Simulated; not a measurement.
# Vacuum decay of the empty states of Pt(210) and the change of tunnelling current per ångström

A tunnelling microscope holds its height by holding its current, so the fall of the current with distance sets how an error in current becomes an error in height. Here the question is put for the empty states of Pt(210) at a sample bias of +0.3 V: how fast does their density fall off into the vacuum, and by what factor does the current change when the tip withdraws by one ångström? The first attempt at that factor contains an error, which is found and corrected further on.

## The law of decay

Take the potential outside the metal as flat, at the vacuum level. A state of energy $E$ above the Fermi level and parallel wavevector $k$ then has an amplitude that falls as

$$\psi\propto e^{-\sqrt{\kappa^2+k^2}\,z},\qquad \frac{\hbar^2\kappa^2}{2m_0}=\phi-E .$$

Motion along the surface uses up energy, so states with large $k$ decay faster. In the Tersoff-Hamann picture, which assumes a tip with a round, $s$-like end state, the current follows the density $|\psi|^2$ of the states in the bias window, taken at the tip's centre.

| quantity | symbol | value | unit | origin |
| --- | --- | --- | --- | --- |
| work function of the upper face | $\phi$ | 5.607 | eV | computed [1] |
| sample bias: states between the Fermi level and eV count | $V$ | 0.3 | V | chosen condition |
| middle of the range of heights, 3 to 5 Å over the top atoms, in which the decay is read | $z$ | 4 | Å | chosen condition |
| computed decay constant: half the slope of ln(density) between 3 and 5 Å | $\kappa_{ref}$ | 1.251 | 1/Å | computed [1] |

[1] Computed: unnamed code, plane-wave DFT, LDA, built-in PAW; Tersoff-Hamann images.

Constants: $\hbar^2/2m_0$ = 3.81 eV Å².

The height $z$ is counted from the top atoms. At the Fermi level

$$\kappa_F=\sqrt{\frac{\phi}{\hbar^2/2m_0}}=\sqrt{\frac{5.607}{3.81}}=1.213\ \text{Å}^{-1}.$$

## Which energies are seen

States higher in the window reach farther. From the definition of $\kappa$, $d\kappa/dE=-1/[2(\hbar^2/2m_0)\kappa]$, so the density $e^{-2\kappa z}$ grows with energy as $e^{E/E_0}$, with

$$E_0=\frac{\hbar^2}{2m_0}\frac{\kappa_F}{z}=\frac{3.81\times1.213}{4}=1.155\ \text{eV}.$$

For a density of states that is flat across the window, the weighted mean energy is

$$\langle E\rangle=eV-E_0+\frac{eV}{e^{eV/E_0}-1}.$$

The first two terms give $0.3000-1.155=-0.8550$ eV, and the last denominator is $e^{0.3000/1.155}-1=0.2966$. Hence

$$\langle E\rangle=-0.8550+\frac{0.3000}{0.2966}=0.156\ \text{eV}.$$

Two nearly equal numbers are subtracted here, so four figures must be kept. The result lies just above the middle of the window, as it should when $E_0$ is much larger than $eV$. At this energy and zero parallel momentum

$$\kappa=\sqrt{\frac{5.607-0.156}{3.81}}=1.196\ \text{Å}^{-1}.$$

## The sum over parallel momenta

Suppose all parallel momenta have equal weight at $z=0$. With $q=\sqrt{\kappa^2+k^2}$ and $k\,dk=q\,dq$,

$$\int\frac{d^2k}{(2\pi)^2}\,e^{-2qz}=\frac{\kappa}{4\pi z}\,e^{-2\kappa z}\left(1+\frac{1}{2\kappa z}\right).$$

The second term in the bracket is about a tenth and is dropped; keeping it would raise the decay constant by only about 0.01 Å⁻¹. The factor $1/z$ in front adds $1/z$ to the logarithmic slope $2\kappa$. Half the total slope is the apparent decay constant:

$$\kappa_{app}=\kappa+\frac{1}{2z}=1.196+\frac{1}{2\times4}=1.321\ \text{Å}^{-1}.$$

## The current, first attempt

The tip withdraws by 1 Å, and the states decay with the constant just found. The current should therefore fall by

$$f=e^{\kappa_{app}\cdot1\,\text{Å}}=e^{1.321}=3.75 .$$

This is suspicious. Tunnelling through vacuum at a metal surface is known by a fall of about one decade per ångström, and 3.75 is only about half a decade.

A fall too small by half on the logarithmic scale points to a missing factor of two in the exponent. The constant $\kappa_{app}$ describes the amplitude, whereas the current follows the density, which is the amplitude squared. The step should read

$$f=e^{2\kappa_{app}\cdot1\,\text{Å}}=e^{2\times1.321\times1}=14.0,$$

and the distance for one decade is

$$d_{10}=\frac{\ln 10}{2\kappa_{app}}=\frac{\ln 10}{2\times1.321}=0.872\ \text{Å}.$$

## The computed tail

A density-functional calculation in the local-density approximation (LDA) gives the density of the same window directly, averaged over planes parallel to the surface.

Computed planar mean of the density of the window (computed: unnamed code, plane-wave DFT, LDA, built-in PAW; Tersoff-Hamann images):

| height over the top atom (Å) | density (e/Å³) |
| --- | --- |
| 3.000 | 7.626×10⁻⁵ |
| 3.500 | 2.204×10⁻⁵ |
| 4.000 | 6.313×10⁻⁶ |
| 4.500 | 1.801×10⁻⁶ |
| 5.000 | 5.137×10⁻⁷ |

Half the slope of its logarithm between 3 and 5 Å is $\kappa_{ref}=1.251$ Å⁻¹. Read as a simple barrier, this slope means

$$\phi_{app}=\frac{\hbar^2\kappa_{ref}^2}{2m_0}=3.81\times1.251^2=5.96\ \text{eV},$$

which is more than the computed work function.

| step | symbol | value | unit |
| --- | --- | --- | --- |
| decay constant at the Fermi level | $\kappa_F$ | 1.213 | 1/Å |
| energy scale of the weighting | $E_0$ | 1.155 | eV |
| mean energy of the states seen | $\langle E\rangle$ | 0.156 | eV |
| decay constant at that energy, zero parallel momentum | $\kappa$ | 1.196 | 1/Å |
| with the sum over parallel momenta | $\kappa_{app}$ | 1.321 | 1/Å |
| fall of the current for one ångström | $f$ | 14.0 | – |
| distance for one decade | $d_{10}$ | 0.872 | Å |
| apparent barrier height that this slope means | $\phi_{app}$ | 5.96 | eV |

| quantity | model | reference value | unit | model less reference |
| --- | --- | --- | --- | --- |
| decay constant, zero parallel momentum | 1.196 | 1.251 (a) | 1/Å | −0.055 (−4.4 %) |
| decay constant with the sum over parallel momenta | 1.321 | 1.251 (a) | 1/Å | +0.070 (+5.6 %) |
| fall of the current for one ångström | 14.0 | 12.2 (a) | – | +1.80 (+14.8 %) |

(a) Full calculation, as in [1].

The computed decay constant lies between the two estimates. The sum over parallel momenta overshoots it by 5.6 %, which the exponential turns into an excess of 14.8 % in the current factor. The work function is common to both sides, so the comparison tests the treatment of the tail and leaves the value of $\phi$ untested.

## Why the estimate is too steep

The table of densities shows that the vacuum is not flat in this range. Dividing neighbouring rows gives the fall over each half ångström, and the factor for the last step is about 1 % larger than for the first, so the decay steepens outwards. In a flat potential the planar mean is a sum of decaying exponentials with positive weights. The slower ones gain on the faster ones with height, and the decay can only become gentler, whatever the weights.

The natural cause is the exchange-correlation tail, which still holds the potential below the vacuum level a few ångströms out and so lowers the decay constant. By the derivative above, each electronvolt of lowering takes off about 0.11 Å⁻¹. To close the whole gap on its own, the potential just outside 4 Å would have to lie about 0.6 eV below the vacuum level. Several tenths of an electronvolt are plausible for LDA at such densities, but that size is a conjecture.

The same tail would pull the zero-momentum estimate down too, yet the computed value lies above it, and above even the Fermi-level value of 1.213 Å⁻¹. States with finite parallel momentum must therefore contribute. How much they contribute depends on the window. In the same full calculation the filled states just below the Fermi level, in a window of equal width, decay faster than the empty ones by about 0.1 Å⁻¹, and their lower energy explains only about a third of that. Both windows feel the same potential, so the rest comes from different weights of the parallel momenta. The assumption of equal weights can thus err by as much as the whole gap.

The origin of $z$ is a further doubt. It should be the plane where all parallel momenta weigh alike, which is uncertain by about an ångström; that moves $\kappa_{app}$ by about 0.03 Å⁻¹, either way.

## What the microscope would see

The density of the empty states falls roughly as $e^{-2.6z}$ by the estimate and $e^{-2.5z}$ by the fuller calculation, with $z$ in ångströms. Withdrawing the tip by one ångström cuts the current by a factor of 14.0 or 12.2 respectively.

For a real junction the barrier is set by the mean of the work functions of sample and tip. An error of 0.3 eV in that mean, a usual size for LDA work functions, changes the current factor by about 7 %.

The next better calculation would replace the LDA potential by a many-body self-energy, such as *GW*, which contains the image force. Its potential approaches the vacuum level more slowly. At an unchanged work function this would lower the decay constant at these heights and bring the current factor for the bare surface below 12.2. With a real tip the effect on the slope is weaker, because the image lowering shrinks as the gap widens, and the rising barrier steepens the fall again.

Wall times in the study that this comes from, which may hold more runs than are used here (LDA, Pt, 11 atoms, cutoff 420 eV), all on 4 threads of Intel Xeon Platinum 8488C (Sapphire Rapids), shared host:

| run | k-mesh | wall time |
| --- | --- | --- |
| relaxation of atoms | 8×6×1 | 1.9 min |
| SCF and DOS | 16×14×1 | 3 min |
